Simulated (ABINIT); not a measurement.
# BeAgBr3 (Pm-3m): zone-centre phonons, part 2 of 4

Aim: the zone-centre modes of BeAgBr3 (Pm-3m).

ABINIT 10.8.3; DFT PBE, scalar-relativistic, plane waves, PseudoDojo norm-conserving pseudopotentials.

So far. Step 5 (Relaxation): The volume changes by -0.3 % in this run and stands +14.8 % from the first cell. Step 6 (Ground state): The cell stands at -0.28 GPa: the relaxation ran with a smoothed and higher cutoff, and the difference is a stress of the finite basis. The relaxed cell has a = 4.896 Å (conventional setting).

The structure was built from a prototype and need not be the compound's stable phase.

**7. Zone-centre response**

At q = 0 one unit cell holds all displacements. The response is solved for single atoms along the cell's directions, and symmetry skips those that follow from others. The crystal is treated as a metal, which screens a static field, so no field response is asked.

File dfpt_gamma.abi:

```

# common to the responses
getwfk_filepath "gso_WFK"
kptopt 2
nqpt 1
qpt 0.0 0.0 0.0
asr 0
chneut 0

# displacements
rfphon 1
rfatpol 1 5
rfdir 1 1 1
tolvrs 1.0d-10
prtwf 0

# basis, mesh and filling
ecut 38.0
ngkpt 6 6 6
nshiftk 1
shiftk 0.0 0.0 0.0
istwfk *1
occopt 3
tsmear 0.01
nband 31
nstep 100
diemac 1000000.0
prtebands 0
prtgsr 0
useylm 1

# cell and atoms
acell 9.252294712 9.252294712 9.252294712
rprim 
    1.0 0.0 0.0
    0.0 1.0 0.0
    0.0 0.0 1.0
ntypat 3
znucl 47 4 35
natom 5
typat 1 2 3 3 3
xred 
    0.0 0.0 0.0
    0.5 0.5 0.5
    0.5 0.5 0.0
    0.5 0.0 0.5
    0.0 0.5 0.5
pp_dirpath "./pseudo"
pseudos "Ag.upf, Be.upf, Br.upf"
```

Launch:

```console
$ OMP_NUM_THREADS=1 mpirun -n 4 abinit dfpt_gamma.abi > dfpt_gamma.log
```

Numbers of over 12 decimals in the logs are rounded to 6 here.

dfpt_gamma.abo, the main output file:

```text
[banners, grids, parts of the stress and lines that vanish by symmetry left out]
- input  file    -> dfpt_gamma.abi
- output file    -> dfpt_gamma.abo
- root for input  files -> dfpt_gammai
- root for output files -> dfpt_gammao

 Symmetries : space group Pm -3 m (#221); Bravais cP (primitive cubic)
================================================================================
 Values of the parameters that define the memory need of the present run (RF).
     intxc =       0      iscf =       7    lmnmax =      18     lnmax =       6
     mgfft =      54  mpssoang =       3    mqgrid =    3001     natom =       5
  nloc_mem =       1    nspden =       1   nspinor =       1    nsppol =       1
      nsym =      48    n1xccc =    2501    ntypat =       3    occopt =       3
   xclevel =       2
-    mband =          31        mffmem =           1         mkmem =          28
-   mkqmem =          28        mk1mem =          28           mpw =        9008
      nfft =      157464          nkpt =         112
- my_mband =          31
================================================================================
================================================================================

--------------------------------------------------------------------------------
------------- Echo of variables that govern the present computation ------------
--------------------------------------------------------------------------------
-
- outvars: echo of selected default values
-   iomode0 =  0 , fftalg0 =312 , wfoptalg0 =  0
-
- outvars: echo of global parameters not present in the input file
-  max_nthreads =    1
-
 -outvars: echo values of preprocessed input variables
 [... echo left out ...]
================================================================================

 chkinp: Checking input parameters for consistency.

[...]
== DATASET  1 ==================================================================
-   mpi_nproc: 4, omp_nthreads: 1 (-1 if OMP is not activated)

--- !DatasetInfo
iteration_state: {dtset: 1, }
dimensions: {natom: 5, nkpt: 112, mband: 31, nsppol: 1, nspinor: 1, nspden: 1, mpw: 9008, }
cutoff_energies: {ecut:  38.0, pawecutdg:  -1.0, }
electrons: {nelect:   4.40000000E+01, charge:   0.00000000E+00, occopt:   3.00000000E+00, tsmear:   1.00000000E-02, }
meta: {optdriver: 1, rfphon: 1, }
...

 mkfilename: getwfk from: gso_WFK

 Real(R)+Recip(G) space primitive vectors, cartesian coordinates (Bohr,Bohr^-1):
 R(1)=  9.2522947  0.0000000  0.0000000  G(1)=  0.1080813  0.0000000  0.0000000
 R(2)=  0.0000000  9.2522947  0.0000000  G(2)=  0.0000000  0.1080813  0.0000000
 R(3)=  0.0000000  0.0000000  9.2522947  G(3)=  0.0000000  0.0000000  0.1080813
 Unit cell volume ucvol=  7.9204230E+02 bohr^3
 Angles (23,13,12)=  9.00000000E+01  9.00000000E+01  9.00000000E+01 degrees
 setup1 : take into account q-point for computing boxcut.

 getcut: wavevector=  0.0000  0.0000  0.0000  ngfft=  54  54  54
         ecut(hartree)=     38.000   => boxcut(ratio)=   2.10323

--- Pseudopotential description ------------------------------------------------
- pspini: atom type   1  psp file is ./pseudo/Ag.upf

- pspini: atom type   2  psp file is ./pseudo/Be.upf

- pspini: atom type   3  psp file is ./pseudo/Br.upf

   2.88645439E+03                                ecore*ucvol(ha*bohr**3)
--------------------------------------------------------------------------------

 ==>  initialize data related to q vector <==

 The list of irreducible perturbations for this q vector is:
    1)    idir= 1    ipert=   1
    2)    idir= 1    ipert=   2
    3)    idir= 1    ipert=   3
    4)    idir= 3    ipert=   3

[...]
The perturbation idir=   2  ipert=   1 is
 symmetric of a previously calculated perturbation.
 So, its SCF calculation is not needed.

 The perturbation idir=   3  ipert=   1 is
 symmetric of a previously calculated perturbation.
 So, its SCF calculation is not needed.

 The perturbation idir=   2  ipert=   2 is
 symmetric of a previously calculated perturbation.
 So, its SCF calculation is not needed.

 The perturbation idir=   3  ipert=   2 is
 symmetric of a previously calculated perturbation.
 So, its SCF calculation is not needed.

[...]
The perturbation idir=   2  ipert=   5 is
 symmetric of a previously calculated perturbation.
 So, its SCF calculation is not needed.

 The perturbation idir=   3  ipert=   5 is
 symmetric of a previously calculated perturbation.
 So, its SCF calculation is not needed.

--------------------------------------------------------------------------------
 Perturbation wavevector (in red.coord.)   0.000000  0.000000  0.000000
 Perturbation : displacement of atom   1   along direction   1
 Found     8 symmetries that leave the perturbation invariant.

[...]
dfpt_looppert : total number of electrons, from k and k+q
  fully or partially occupied states are    4.400000E+01 and    4.400000E+01.
 Initialisation of the first-order wave-functions :
  ireadwf=   0

--- !BeginCycle
iteration_state: {dtset: 1, }
solver: {iscf: 7, nstep: 100, nline: 4, wfoptalg: 0, }
tolerances: {tolvrs: 1.00E-10, }
...

     iter   2DEtotal(Ha)        deltaE(Ha) residm    vres2
-ETOT  1   3.867202     -1.910E+04 8.621E+01 5.830E+02
 ETOT  2 -0.683449     -4.551E+00 2.983E-01 3.549E+02
 ETOT  3 -0.798659     -1.152E-01 2.438E-03 3.141E+01
 ETOT  4 -0.803789     -5.131E-03 1.376E-04 7.571E-01
 ETOT  5 -0.804063     -2.733E-04 1.292E-05 1.642E-01
[...]
At SCF step   12       vres2   =  1.47E-11 < tolvrs=  1.00E-10 =>converged.
[...]
Mean square residual over all n,k,spin=   22.390E-14; max=  21.759E-11

 Thirteen components of 2nd-order total energy (hartree) are
 1,2,3: 0th-order hamiltonian combined with 1st-order wavefunctions
     kin0=   2.09005818E+04 eigvalue=   1.16761643E+03  local=  -1.22641700E+04
 4,5,6: 1st-order hamiltonian combined with 1st and 0th-order wfs
 loc psp =  -2.17296638E+04  Hartree=   6.71894003E+03     xc=  -9.67458292E+02
 note that "loc psp" includes a xc core correction that could be resolved
 7,8,9: eventually, occupation + non-local contributions
    edocc=   1.40041159E+02     enl0=   3.40905083E+03   enl1=  -1.64795402E+04
 1-9 gives the relaxation energy (to be shifted if some occ is /=2.0)
   erelax=  -1.91046020E+04
 10,11,12 Non-relaxation  contributions : frozen-wavefunctions and Ewald
 fr.local=   1.08852340E+04 fr.nonlo=   8.24998810E+03  Ewald=   2.15046689E+02
 13,14 Frozen wf xc core corrections (1) and (2)
 frxc 1  =  -1.81186675E+03  frxc 2 =   1.56539589E+03
 Resulting in :
 2DEtotal=   -0.8040829528E+00 Ha. Also 2DEtotal=   -0.218802118037E+02 eV
    (2DErelax=   -1.9104601984E+04 Ha. 2DEnonrelax=    1.9103797901E+04 Ha)
    (  non-var. 2DEtotal :   -8.0408367913E-01 Ha)

[...]
Perturbation wavevector (in red.coord.)   0.000000  0.000000  0.000000
 Perturbation : displacement of atom   2   along direction   1
 Found     8 symmetries that leave the perturbation invariant.

[...]
dfpt_looppert : total number of electrons, from k and k+q
  fully or partially occupied states are    4.400000E+01 and    4.400000E+01.
 Initialisation of the first-order wave-functions :
  ireadwf=   0

--- !BeginCycle
iteration_state: {dtset: 1, }
solver: {iscf: 7, nstep: 100, nline: 4, wfoptalg: 0, }
tolerances: {tolvrs: 1.00E-10, }
...

     iter   2DEtotal(Ha)        deltaE(Ha) residm    vres2
-ETOT  1  0.759531     -6.882E+03 1.498E+02 3.385E+03
[...]
At SCF step   12       vres2   =  1.42E-11 < tolvrs=  1.00E-10 =>converged.
[...]
Mean square residual over all n,k,spin=   28.207E-13; max=  16.256E-10

 Thirteen components of 2nd-order total energy (hartree) are
 1,2,3: 0th-order hamiltonian combined with 1st-order wavefunctions
     kin0=   6.00273506E+03 eigvalue=   2.81092865E+03  local=  -2.02614944E+03
 4,5,6: 1st-order hamiltonian combined with 1st and 0th-order wfs
 loc psp =  -3.61874807E+03  Hartree=   1.15856388E+03     xc=  -5.30322489E+02
 note that "loc psp" includes a xc core correction that could be resolved
 7,8,9: eventually, occupation + non-local contributions
    edocc=   3.06407158E+02     enl0=  -8.37091462E+02   enl1=  -1.01513946E+04
 1-9 gives the relaxation energy (to be shifted if some occ is /=2.0)
   erelax=  -6.88507134E+03
 10,11,12 Non-relaxation  contributions : frozen-wavefunctions and Ewald
 fr.local=   1.72232392E+03 fr.nonlo=   5.08800451E+03  Ewald=   7.24367796E+01
 13,14 Frozen wf xc core corrections (1) and (2)
 frxc 1  =   0.00000000E+00  frxc 2 =   0.00000000E+00
 Resulting in :
 2DEtotal=   -0.2306134947E+01 Ha. Also 2DEtotal=   -0.627531287663E+02 eV
    (2DErelax=   -6.8850713433E+03 Ha. 2DEnonrelax=    6.8827652084E+03 Ha)
    (  non-var. 2DEtotal :   -2.3061349453E+00 Ha)

[...]
Perturbation wavevector (in red.coord.)   0.000000  0.000000  0.000000
 Perturbation : displacement of atom   3   along direction   1
 Found     4 symmetries that leave the perturbation invariant.

[...]
dfpt_looppert : total number of electrons, from k and k+q
  fully or partially occupied states are    4.400000E+01 and    4.400000E+01.
 Initialisation of the first-order wave-functions :
  ireadwf=   0

--- !BeginCycle
iteration_state: {dtset: 1, }
solver: {iscf: 7, nstep: 100, nline: 4, wfoptalg: 0, }
tolerances: {tolvrs: 1.00E-10, }
...

     iter   2DEtotal(Ha)        deltaE(Ha) residm    vres2
-ETOT  1  0.700555     -7.458E+02 4.662E+00 7.369E+02
[...]
At SCF step   11       vres2   =  6.53E-11 < tolvrs=  1.00E-10 =>converged.
[...]
Mean square residual over all n,k,spin=   85.507E-13; max=  54.552E-10

 Thirteen components of 2nd-order total energy (hartree) are
 1,2,3: 0th-order hamiltonian combined with 1st-order wavefunctions
     kin0=   5.97484126E+02 eigvalue=   5.07218582E+00  local=  -4.29154416E+02
 4,5,6: 1st-order hamiltonian combined with 1st and 0th-order wfs
 loc psp =  -5.10070506E+02  Hartree=   2.11909681E+02     xc=  -6.50795545E+01
 note that "loc psp" includes a xc core correction that could be resolved
 7,8,9: eventually, occupation + non-local contributions
    edocc=   3.16937988E+01     enl0=   3.94402740E+02   enl1=  -9.82586616E+02
 1-9 gives the relaxation energy (to be shifted if some occ is /=2.0)
   erelax=  -7.46328561E+02
 10,11,12 Non-relaxation  contributions : frozen-wavefunctions and Ewald
 fr.local=   1.59652575E+02 fr.nonlo=   4.97350949E+02  Ewald=   1.11085178E+02
 13,14 Frozen wf xc core corrections (1) and (2)
 frxc 1  =  -1.59903950E+02  frxc 2 =   1.38345149E+02
 Resulting in :
 2DEtotal=    0.2013396256E+00 Ha. Also 2DEtotal=    0.547873031773E+01 eV
    (2DErelax=   -7.4632856133E+02 Ha. 2DEnonrelax=    7.4652990095E+02 Ha)
    (  non-var. 2DEtotal :    2.0133998864E-01 Ha)

[...]
Perturbation wavevector (in red.coord.)   0.000000  0.000000  0.000000
 Perturbation : displacement of atom   3   along direction   3
 Found     8 symmetries that leave the perturbation invariant.

--------------------------------------------------------------------------------

--------------------------------------------------------------------------------

 dfpt_looppert : total number of electrons, from k and k+q
  fully or partially occupied states are    4.400000E+01 and    4.400000E+01.
 Initialisation of the first-order wave-functions :
  ireadwf=   0

--- !BeginCycle
iteration_state: {dtset: 1, }
solver: {iscf: 7, nstep: 100, nline: 4, wfoptalg: 0, }
tolerances: {tolvrs: 1.00E-10, }
...

     iter   2DEtotal(Ha)        deltaE(Ha) residm    vres2
-ETOT  1   4.030210     -7.346E+02 4.766E+00 8.049E+03
[...]
ETOT 11   2.221991     -1.194E-11 2.815E-09 4.865E-10
 ETOT 12   2.221991      9.891E-12 2.216E-10 1.366E-11

 At SCF step   12       vres2   =  1.37E-11 < tolvrs=  1.00E-10 =>converged.
[...]
Mean square residual over all n,k,spin=   36.855E-14; max=  22.164E-11

 Thirteen components of 2nd-order total energy (hartree) are
 1,2,3: 0th-order hamiltonian combined with 1st-order wavefunctions
     kin0=   5.57748601E+02 eigvalue=   1.01854920E+01  local=  -3.78866738E+02
 4,5,6: 1st-order hamiltonian combined with 1st and 0th-order wfs
 loc psp =  -5.35964155E+02  Hartree=   2.26402618E+02     xc=  -6.48820566E+01
 note that "loc psp" includes a xc core correction that could be resolved
 7,8,9: eventually, occupation + non-local contributions
    edocc=   4.90459111E+01     enl0=   3.36819580E+02   enl1=  -9.36942660E+02
 1-9 gives the relaxation energy (to be shifted if some occ is /=2.0)
   erelax=  -7.36453407E+02
 10,11,12 Non-relaxation  contributions : frozen-wavefunctions and Ewald
 fr.local=   1.65588642E+02 fr.nonlo=   4.63485153E+02  Ewald=   1.29600754E+02
 13,14 Frozen wf xc core corrections (1) and (2)
 frxc 1  =  -1.60634322E+02  frxc 2 =   1.40635172E+02
 Resulting in :
 2DEtotal=    0.2221991301E+01 Ha. Also 2DEtotal=    0.604634635369E+02 eV
    (2DErelax=   -7.3645340744E+02 Ha. 2DEnonrelax=    7.3867539874E+02 Ha)
    (  non-var. 2DEtotal :    2.2219912372E+00 Ha)

[...]
---- first-order wavefunction calculations are completed ----

 ==> Compute Derivative Database <==

 [... matrices left out ...]
  Phonon wavevector (reduced coordinates) :  0.00000  0.00000  0.00000
 Phonon energies in Hartree :
  -1.314818E-03 -1.314818E-03 -1.314818E-03 -2.691597E-04 -2.691597E-04
  -2.691597E-04 -2.096752E-04 -2.096752E-04 -2.096752E-04 -1.006360E-05
  -1.006360E-05 -1.006360E-05  6.067677E-04  6.067677E-04  6.067677E-04
 Phonon frequencies in cm-1    :
- -2.885691E+02 -2.885691E+02 -2.885691E+02 -5.907373E+01 -5.907373E+01
- -5.907373E+01 -4.601839E+01 -4.601839E+01 -4.601839E+01 -2.208706E+00
- -2.208706E+00 -2.208706E+00  1.331701E+02  1.331701E+02  1.331701E+02

== END DATASET(S) ==============================================================
================================================================================

 -outvars: echo values of variables after computation
            acell      9.2522947120E+00  9.2522947120E+00  9.2522947120E+00 Bohr
           etotal      2.2219913014E+00
            fcart      0.0000000000E+00  0.0000000000E+00  0.0000000000E+00
           strten      0.0000000000E+00  0.0000000000E+00  0.0000000000E+00
================================================================================
```

Wall time 11 min (4 MPI ranks of Arm Neoverse V1, shared host); 43 min of CPU time.

Numbers from this step:

| Quantity | Value |
| --- | --- |
| largest acoustic frequency at the zone centre before the sum rule | -2.21 cm⁻¹ |
| highest optical zone-centre mode (no LO-TO term) | 133.2 cm⁻¹ |
| lowest optical zone-centre mode | -288.6 cm⁻¹ |

The acoustic modes at Γ come out as far as 2.2 cm⁻¹ from zero, where they should vanish, a small numerical error. The lowest optical mode is imaginary, 289i cm⁻¹, an instability at this level and on this k mesh.

(Continued in part 3 of 4.)

[Host names and launcher messages were left out of these logs when they were recorded.]

[Logs are printed without paths, hosts, clocks, repeated set-up lines and the standing remarks that a program may print on its own settings, such as how far it seeks lower states.]

[Hosts, paths, dates, database ids (printed as entryN), source tags and the programs' standing remarks are cut or masked in the printed files.]
